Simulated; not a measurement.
## 1T-SbSBr under In2Se2, AC: gap against applied field, fitted and tested on a withheld row

System: 1T-SbSBr under In2Se2, AC, 1 Br, 1 Sb, 1 S, 2 Se and 2 In in the cell. Cell as run: a = 3.995, b = 3.995, c = 29.524 Å, angles 90.0, 90.0, 120.0°, 7 atoms. From the study “Stack of 1T-SbSBr under In2Se2, shifted by two thirds of the diagonal in a perpendicular field”.

Method: plane-wave DFT, PBE-D3(BJ), built-in PAW; response to a field along the normal, atoms held. The program's warnings: xc potential rough in thin density. Semilocal functionals give gaps that are too small, and excitons are not included. The field series itself is without spin-orbit coupling.

The smaller of the gaps on the path and on the k-mesh, counted as 0 under 0.03 eV.

Computed values, one withheld:

```
applied field (V/Å)  gap (eV)
              -0.25    1.0847
              -0.03    0.9521
                  0    0.9325
               0.03    0.9128
               0.15         ?
               0.25    0.7625
```

**Question.** What gap should the row at applied field = 0.15 V/Å hold? Fit a suitable law to the other rows.

**Law.** A field shifts band edges to first order where they sit on different layers and to second order through mixing, so the gap is fitted as a parabola in the field. In symbols, E_g = c0 + c1 F + c2 F², with gap in eV.

**Fit.** Least squares on 5 rows gives c0 = 0.932552, c1 = -0.64455 and c2 = -0.143231.

```
applied field (V/Å)  computed      fit  computed − fit
              -0.25    1.0847  1.08474        -0.00004
              -0.03    0.9521  0.95176         0.00034
                  0    0.9325  0.93255        -0.00005
               0.03    0.9128  0.91309        -0.00029
               0.25    0.7625  0.76246         0.00004
```

The linear term is -0.645 eV per V/Å and the quadratic one -0.143 eV per (V/Å)².

**Prediction.** At applied field = 0.15 V/Å the law predicts 0.83265 eV. The computed value is 0.8313 eV, 0.00135 below the prediction (0.2 % of it). The row lies between fitted rows, so this is an interpolation. The miss is 6.7 times the rms residual of the fit, 0.00020.

Measured cost of this study's runs, whether or not they are used above (PBE-D3(BJ), In2SbSe2SBr, 7 atoms, k-mesh 12×12×1, cutoff 420 eV), all on 4 threads of Arm Neoverse N1, shared host:

| run | runs | wall time |
| --- | --- | --- |
| SCF, bands and DOS | 2 | 65 to 68 s each |
| SCF and bands | 4 | 49 to 51 s each |

[Logs are printed without paths, hosts, clocks, repeated set-up lines and the standing remarks that a program may print on its own settings, such as how far it seeks lower states.]

[Hosts, paths, dates, database ids (printed as entryN), source tags and the programs' standing remarks are cut or masked in the printed files.]

[Maps of the electrostatic potential energy from the program leave out the sawtooth potential of an applied field or a dipole correction, so their vacuum need not be flat; planar profiles and work functions include it.]
